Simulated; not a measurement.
**Be(0001) + 1 ML H (top) / vacuum / Be(0001) under bias**

How does Be(0001) + 1 ML H (top) / vacuum / Be(0001) conduct as the bias rises, and where does the voltage fall?

Method: plane-wave DFT, PBE, PAW files; relaxation of a short slab with its outermost layers held, in the first sound run; inputs show where later runs differ.

## 1. The structure

The cell holds 9 atoms: 8 Be and 1 H. Cell: a = 2.287 Å, b = 2.287 Å, c = 32.293 Å, α = 90.0°, β = 90.0°, γ = 120.0°. It derives from Be. Vacuum lies along c.

## 2. Relaxation of a short slab

The distances at the junction aren't known in advance. A short slab of four layers a side finds them cheaply; its lowest layers are held, and so are the top ones, which fixes the distance between the electrodes.

Contents of input.yaml:

```yaml
crystal:
  lattice:
    - [2.2866, 0.0, 0.0]
    - [-1.1433, 1.9802536883, 0.0]
    - [0.0, 0.0, 32.2932]
  atoms:
    - { symbol: Be, position: [0.3333333333, 0.6666666667, 0.1857976292] }
    - { symbol: Be, position: [0.0, 0.0, 0.2412783496] }
    - { symbol: Be, position: [0.3333333333, 0.6666666667, 0.29675907] }
    - { symbol: Be, position: [0.0, 0.0, 0.3522397904] }
    - { symbol: H, position: [0.0, 0.0, 0.4000300373] }
    - { symbol: Be, position: [0.0, 0.0, 0.554861395] }
    - { symbol: Be, position: [0.3333333333, 0.6666666667, 0.6103421154] }
    - { symbol: Be, position: [0.0, 0.0, 0.6658228358] }
    - { symbol: Be, position: [0.3333333333, 0.6666666667, 0.7213035562] }
kpoints:
  mp_grid: { grid: [13, 13, 1] }
hamiltonian:
  xc: pbe
scf:
  occupations: { method: fermi_dirac, width: 0.1 }
relax:
  f_tol: 0.03
  max_steps: 80
  constraints: [{ sites: [0, 1, 8, 7] }]
output:
  write_potential: true
  write_density: true
  volumetric_format: npy
```

Run with:

```sh
> dft run input.yaml --threads 8 --pin off --max-ram 14336MiB --backend cpu --events-out ev --progress --plain --runs-dir out
```

Numbers of over 12 decimals in the logs are rounded to 6 here.

Log:

```text
Engine: dft, aarch64-unknown-linux-gnu
Pseudopotentials: kind: paw
Pseudopotential: Be, paw, valence charge 2, recommended cutoff 420 eV (normal), Be.paw
Pseudopotential: H, paw, valence charge 1, recommended cutoff 420 eV (normal), H.paw
Functional definition: PBE
  parameter kappa = 0.804
  parameter beta = 0.066725
  exchange = pbe_x(kappa = kappa, mu = beta*pi^2/3)
  correlation = pbe_c(beta = beta)
Crystal: 9 atoms, lattice volume = 146.225 Å³
Basis set: ecut = 420 eV, 2831 PW (Γ), exchange–correlation on 32×32×432 points (8 copies of the dense FFT grid, shifted against one another)
Bands: 18, of which v1, the nominal top of the filled ones, is band 9 counted from 1 (8 counted from 0)
Symmetry: 6 space group operations
Space group: P3m1 (ITA 156), of the structure as read, at distance tolerance 5.3e-5 Å
k-points: 21 of 169 (time reversal used)
Non-local potential: Be, projectors of the file, l = 0: 2, l = 1: 2, l = 2: 1
Non-local potential: H, projectors of the file, l = 0: 2, l = 1: 1
PAW form: soft (Blöchl's): semilocal exchange-correlation on the pseudo side does not see the compensation charge
PAW one-centre angular grid: Be, 110 points (default); XC on 64 Gauss nodes
PAW one-centre angular grid: H, 110 points (default); XC on 64 Gauss nodes
Initial density: superposition of atomic densities (neutral atoms: chi_scale 0, normalization atom), corrected by the library's trained network
Initial wavefunctions: pseudopotential atomic-orbital guess
Functional: x = pbe(κ = 0.804, μ = 0.219515), c = pbe(β = 0.066725)
SCF iter   1: F=—  HF=-755.050291 eV  |F-HF|=—  |Δ(HF+E_count)|=         —  Δρ=6.62e-3  dr2=2.45e0  ethr=1.77e-3  ⟨swp⟩=10.8  Hψ=3563  notcnv=0  defer=13
preconditioner: auto → LDOS  [metal: Δε(μ)=0.076 eV  Ē_g=8.567 eV  σ=0.100 eV  W_gap=0.19  n_scr=18 (ndim 8)  ℏωp=12.7 eV  f_vac=0.380  D(μ)=2.15/eV (n_scr^D=16)  β→1.0]
SCF iter   2: F=—  HF=-755.007572 eV  |F-HF|=—  |Δ(HF+E_count)|=   4.27e-2  Δρ=1.83e-3  dr2=1.13e-2  ethr=1.77e-3  ⟨swp⟩=1.5  Hψ=597  notcnv=0  defer=21
SCF iter   3: F=—  HF=-755.008229 eV  |F-HF|=—  |Δ(HF+E_count)|=   6.57e-4  Δρ=1.03e-3  dr2=4.53e-3  ethr=6.64e-5  ⟨swp⟩=2.3  Hψ=573  notcnv=0  defer=35
SCF iter   4: F=—  HF=-755.007030 eV  |F-HF|=—  |Δ(HF+E_count)|=   1.20e-3  Δρ=4.04e-4  dr2=2.77e-4  ethr=2.67e-5  ⟨swp⟩=2.6  Hψ=561  notcnv=0  defer=35
SCF iter   5: F=—  HF=-755.007061 eV  |F-HF|=—  |Δ(HF+E_count)|=   3.10e-5  Δρ=1.47e-4  dr2=5.74e-5  ethr=1.63e-6  ⟨swp⟩=2.4  Hψ=581  notcnv=0  defer=33
SCF iter   6: F=-755.007057 eV  HF=-755.007059 eV  |F-HF|=2.39e-6  |Δ(HF+E_count)|=   2.09e-6  Δρ=2.62e-5  dr2=3.35e-6  ethr=1.32e-7  ⟨swp⟩=12.5  Hψ=2571  notcnv=0
SCF 1 converged in 6 iterations: F = -755.007057 eV  dr2 = 3.35e-6
  greatest PAW one-centre occupation: 0.368 electrons in one spin orbital (limit 2), on the Be atom at site 6 (counted from 0), in its partial waves of l = 0
relax step   1: F+E_penalty+E_count = -755.00705681 eV  Δ(F+E_penalty+E_count) = +0.000e0 eV  max|allowed force component| = 1.321e0 eV/Å  Δτ_max = 0.0000 Å  (6 SCF iters, dr2 threshold 2.25e-5 eV, accepted)
Initial density: handed on by an earlier stage of this run
Initial wavefunctions: those handed on with the density
SCF iter   1: F=—  HF=-755.220616 eV  |F-HF|=—  |Δ(HF+E_count)|=         —  Δρ=1.11e-2  dr2=1.88e0  ethr=3.10e-3  ⟨swp⟩=4.1  Hψ=1476  notcnv=0  defer=31
preconditioner: auto → LDOS  [metal: Δε(μ)=0.041 eV  Ē_g=8.688 eV  σ=0.100 eV  W_gap=0.10  n_scr=18 (ndim 8)  ℏωp=12.7 eV  f_vac=0.379  D(μ)=1.57/eV (n_scr^D=14)  β→1.0]
SCF iter   2: F=—  HF=-755.187942 eV  |F-HF|=—  |Δ(HF+E_count)|=   3.27e-2  Δρ=8.13e-3  dr2=1.26e0  ethr=3.10e-3  ⟨swp⟩=1.8  Hψ=626  notcnv=0  defer=42
SCF iter   3: F=—  HF=-755.150679 eV  |F-HF|=—  |Δ(HF+E_count)|=   3.73e-2  Δρ=1.76e-3  dr2=8.13e-2  ethr=3.10e-3  ⟨swp⟩=1.5  Hψ=428  notcnv=0  defer=39
SCF iter   4: F=—  HF=-755.148941 eV  |F-HF|=—  |Δ(HF+E_count)|=   1.74e-3  Δρ=5.82e-4  dr2=6.87e-3  ethr=4.78e-4  ⟨swp⟩=1.5  Hψ=540  notcnv=0  defer=42
SCF iter   5: F=—  HF=-755.148709 eV  |F-HF|=—  |Δ(HF+E_count)|=   2.32e-4  Δρ=3.42e-4  dr2=2.27e-3  ethr=4.04e-5  ⟨swp⟩=1.3  Hψ=360  notcnv=0  defer=42
SCF iter   6: F=—  HF=-755.148677 eV  |F-HF|=—  |Δ(HF+E_count)|=   3.23e-5  Δρ=1.70e-4  dr2=4.03e-4  ethr=1.34e-5  ⟨swp⟩=1.2  Hψ=358  notcnv=0  defer=42
SCF iter   7: F=-755.148675 eV  HF=-755.148678 eV  |F-HF|=2.85e-6  |Δ(HF+E_count)|=   6.21e-7  Δρ=3.29e-5  dr2=4.24e-6  ethr=5.88e-7  ⟨swp⟩=11.6  Hψ=2753  notcnv=0
SCF 2 converged in 7 iterations: F = -755.148675 eV  dr2 = 4.24e-6
  greatest PAW one-centre occupation: 0.385 electrons in one spin orbital (limit 2), on the Be atom at site 3 (counted from 0), in its partial waves of l = 0
relax step   2: F+E_penalty+E_count = -755.14867491 eV  Δ(F+E_penalty+E_count) = -1.416e-1 eV  max|allowed force component| = 2.617e-1 eV/Å  Δτ_max = 0.1838 Å  (7 SCF iters, dr2 threshold 1.00e-4 eV, accepted)
iter 1 solved again at ethr=1.07e-3 eV; its pass at ethr=3.10e-3 eV (dr2=1.82e-1 eV) is discarded
SCF iter   1: F=—  HF=-755.159720 eV  |F-HF|=—  |Δ(HF+E_count)|=         —  Δρ=3.02e-3  dr2=1.93e-1  ethr=1.07e-3  ⟨swp⟩=1.1  Hψ=1553  notcnv=0  defer=48
preconditioner: auto → LDOS  [metal: Δε(μ)=0.126 eV  Ē_g=8.662 eV  σ=0.100 eV  W_gap=0.30  n_scr=18 (ndim 8)  ℏωp=12.7 eV  f_vac=0.378  D(μ)=1.65/eV (n_scr^D=14)  β→1.0]
SCF iter   2: F=—  HF=-755.154996 eV  |F-HF|=—  |Δ(HF+E_count)|=   4.72e-3  Δρ=7.38e-4  dr2=6.88e-3  ethr=1.07e-3  ⟨swp⟩=1.6  Hψ=380  notcnv=0  defer=48
SCF iter   3: F=—  HF=-755.153622 eV  |F-HF|=—  |Δ(HF+E_count)|=   1.37e-3  Δρ=2.83e-4  dr2=6.67e-4  ethr=4.05e-5  ⟨swp⟩=2.2  Hψ=586  notcnv=0  defer=48
SCF iter   4: F=—  HF=-755.153715 eV  |F-HF|=—  |Δ(HF+E_count)|=   9.27e-5  Δρ=9.84e-5  dr2=4.45e-5  ethr=3.93e-6  ⟨swp⟩=1.4  Hψ=408  notcnv=0  defer=48
SCF iter   5: F=-755.153721 eV  HF=-755.153721 eV  |F-HF|=3.25e-7  |Δ(HF+E_count)|=   6.07e-6  Δρ=3.31e-5  dr2=2.80e-6  ethr=2.52e-8  ⟨swp⟩=12.7  Hψ=2607  notcnv=0
SCF 3 converged in 5 iterations: F = -755.153721 eV  dr2 = 2.80e-6
  greatest PAW one-centre occupation: 0.390 electrons in one spin orbital (limit 2), on the Be atom at site 3 (counted from 0), in its partial waves of l = 0
relax step   3: F+E_penalty+E_count = -755.15372051 eV  Δ(F+E_penalty+E_count) = -5.046e-3 eV  max|allowed force component| = 5.070e-2 eV/Å  Δτ_max = 0.0355 Å  (5 SCF iters, dr2 threshold 4.28e-6 eV, accepted)
SCF iter   1: F=—  HF=-755.153868 eV  |F-HF|=—  |Δ(HF+E_count)|=         —  Δρ=4.19e-4  dr2=1.51e-3  ethr=5.52e-4  ⟨swp⟩=2.1  Hψ=837  notcnv=0  defer=45
preconditioner: auto → LDOS  [metal: Δε(μ)=0.229 eV  Ē_g=8.651 eV  σ=0.100 eV  W_gap=0.47  n_scr=18 (ndim 8)  ℏωp=12.7 eV  f_vac=0.378  D(μ)=1.80/eV (n_scr^D=14)  β→1.0]
SCF iter   2: F=—  HF=-755.153777 eV  |F-HF|=—  |Δ(HF+E_count)|=   9.11e-5  Δρ=1.34e-4  dr2=2.68e-4  ethr=8.89e-6  ⟨swp⟩=2.2  Hψ=704  notcnv=0  defer=45
SCF iter   3: F=—  HF=-755.153753 eV  |F-HF|=—  |Δ(HF+E_count)|=   2.38e-5  Δρ=5.07e-5  dr2=8.62e-6  ethr=1.58e-6  ⟨swp⟩=2.0  Hψ=419  notcnv=0  defer=45
SCF iter   4: F=—  HF=-755.153905 eV  |F-HF|=—  |Δ(HF+E_count)|=   1.52e-4  Δρ=1.86e-5  dr2=1.28e-6  ethr=5.07e-8  ⟨swp⟩=2.5  Hψ=512  notcnv=0  defer=45
SCF iter   5: F=—  HF=-755.153905 eV  |F-HF|=—  |Δ(HF+E_count)|=   2.89e-7  Δρ=9.19e-6  dr2=1.61e-7  ethr=7.53e-9  ⟨swp⟩=1.9  Hψ=432  notcnv=0  defer=45
SCF iter   6: F=-755.153905 eV  HF=-755.153905 eV  |F-HF|=3.64e-8  |Δ(HF+E_count)|=   1.37e-7  Δρ=3.63e-6  dr2=2.61e-8  ethr=5.88e-10  ⟨swp⟩=10.2  Hψ=2138  notcnv=0
SCF 4 converged in 6 iterations: F = -755.153905 eV  dr2 = 2.61e-8
  greatest PAW one-centre occupation: 0.389 electrons in one spin orbital (limit 2), on the Be atom at site 3 (counted from 0), in its partial waves of l = 0
relax step   4: F+E_penalty+E_count = -755.15390550 eV  Δ(F+E_penalty+E_count) = -1.850e-4 eV  max|allowed force component| = 3.460e-3 eV/Å  Δτ_max = 0.0085 Å  (6 SCF iters, accepted)
NSCF: frozen V_eff on 21 k-points
the band table was solved once a step of the walk had ended and its energy, with any forces and stress, was formed, with the checks that follow a solve (3686 applications of the Hamiltonian). They found nothing against the state; the energy, forces and stress were not computed again (output.eigenvalues in the input reference)
WARN: The input density's exchange-correlation potential varies sharply where the density is thin. Do not read a vacuum level from v_tot or v_xc, or from such a field of the output density. On a cell that repeats whose density bears no net charge and no dipole along the vacuum's axis use v_es (v_loc + v_h of the components); under efield.dipole_correction with no amplitude use v_es + v_field, which holds any external [...]
SCF converged after 6 iterations
Free energy (F): -755.153905 eV
Harris-Foulkes:  -755.153905 eV  (|F-HF|=3.64e-8)
Internal energy: -755.092239 eV  (E = F + TS)
E sigma→0 (E₀):  -755.123072 eV
Entropy (-TS):   -0.061667 eV (-6.852 meV/atom)
Fermi energy:    0.426017 eV
--- Per-component energies (eV) ---
  E_band       = -58.960399
  E_kinetic    = 170.723082
  E_local      = -4129.058086  (includes V_loc(G=0)·N_el)
  E_nonlocal   = 37.941623
  E_hartree    = 2022.397475
  E_xc         = -162.207560
  E_vxc        = -171.429044  (∫ρ·V_xc dr)
  E_paw        = -476.922590  (= ΣΔE_a)
  E_vpaw       = -11.929303  (= ΣTr[D̂ρ^β])
  E_aug_tail   = -0.001111  (compensation charges beyond the density's cutoff)
  E_ewald      = 1782.034928
  E_smearing   = -0.061667  (= −TS)
  E_closure    = -0.000000  (closes the sum)
  Σ components = -755.153905   (vs F -755.153905, Δ=0.00e0)
--- Forces (eV/Å), atoms counted from 1 ---
  atom   1  Be    -0.00000000    -0.00000000    -0.15839103
  atom   2  Be     0.00000000     0.00000000     0.16024464
  atom   3  Be    -0.00000000    -0.00000000    -0.00190421
  atom   4  Be     0.00000000     0.00000000     0.00346023
  atom   5  H      0.00000000     0.00000000    -0.00127242
  atom   6  Be     0.00000000     0.00000000    -0.00042235
  atom   7  Be    -0.00000000    -0.00000000    -0.00037851
  atom   8  Be     0.00000000     0.00000000    -0.19002736
  atom   9  Be    -0.00000000    -0.00000000     0.18872424
  max |Σ_I F_I| component: 3.32e-5 eV/Å
--- Band table (eV; the first three rows and the last of 21) ---
  k-point 0: bands = [... 5 lower, -6.1102, -5.0358, -2.7684, -2.1694, -1.6438, 2.8825, 4.0035, 4.8826, ... 5 higher]
  k-point 1: bands = [... 5 lower, -5.9337, -4.8472, -2.5967, -1.9769, -1.4331, 3.0015, 4.1316, 5.0753, ... 5 higher]
  k-point 2: bands = [... 5 lower, -5.4082, -4.2884, -2.0923, -1.4072, -0.8023, 3.3243, 4.4926, 5.6327, ... 5 higher]
  k-point 20: bands = [... 5 lower, 0.4662, 0.5332, 0.8439, 0.9101, 1.1277, 1.2403, 1.7818, 1.9811, ... 5 higher]
--- Relaxed structure (4 steps of the walk, 4 accepted, 0 SCFs on fresh bases) ---
  F+E_penalty+E_count = -755.15390550 eV   max|allowed force component| = 3.460e-3 eV/Å
  atoms:
    - { symbol: Be, position: [0.333333, 0.666667, 0.185798] }
    - { symbol: Be, position: [0.0, -2.375785896462145e-17, 0.241278] }
    - { symbol: Be, position: [0.333333, 0.666667, 0.296979] }
    - { symbol: Be, position: [-1.1204719523828575e-18, -2.375785896462145e-17, 0.351168] }
    - { symbol: H, position: [-6.776999832300021e-18, -2.375785896462145e-17, 0.393547] }
    - { symbol: Be, position: [-3.16359953471622e-18, -2.375785896462145e-17, 0.551835] }
    - { symbol: Be, position: [0.333333, 0.666667, 0.609054] }
    - { symbol: Be, position: [0.0, -2.375785896462145e-17, 0.6658228358] }
    - { symbol: Be, position: [0.333333, 0.666667, 0.721304] }
```

The job ended after 3.7 s (8 threads of Arm Neoverse V1, shared host; peak memory 0.47 GiB; 26 s of CPU time).

Step by step:

```tsv
step	energy less that of the first step (eV)	largest force component (eV/Å)
1	0.0000	1.3207
2	-0.1416	0.2617
3	-0.1467	0.0507
4	-0.1468	0.0035
```

The run keeps the 6 symmetry operations that it works with, so distortions that break them were not tested.

The atoms that moved most (Å):

```tsv
atom	dx	dy	dz	length
H5	0.000	0.000	-0.209	0.209
Be6	0.000	0.000	-0.098	0.098
Be7	0.000	0.000	-0.042	0.042
Be4	0.000	0.000	-0.035	0.035
Be3	0.000	0.000	0.007	0.007
```

This step gave:

* free energy: -755.1539 eV
* energy at zero smearing: -755.1231 eV
* Fermi energy: 0.4260 eV

The largest force component on a free atom ends at 0.0035 eV/Å, under the tolerance of 0.03, after 4 steps.

(Part 1 of 2 ends here.)

[Logs are printed without paths, hosts, clocks, repeated set-up lines and the standing remarks that a program may print on its own settings, such as how far it seeks lower states.]

[Hosts, paths, dates, database ids (printed as entryN), source tags and the programs' standing remarks are cut or masked in the printed files.]
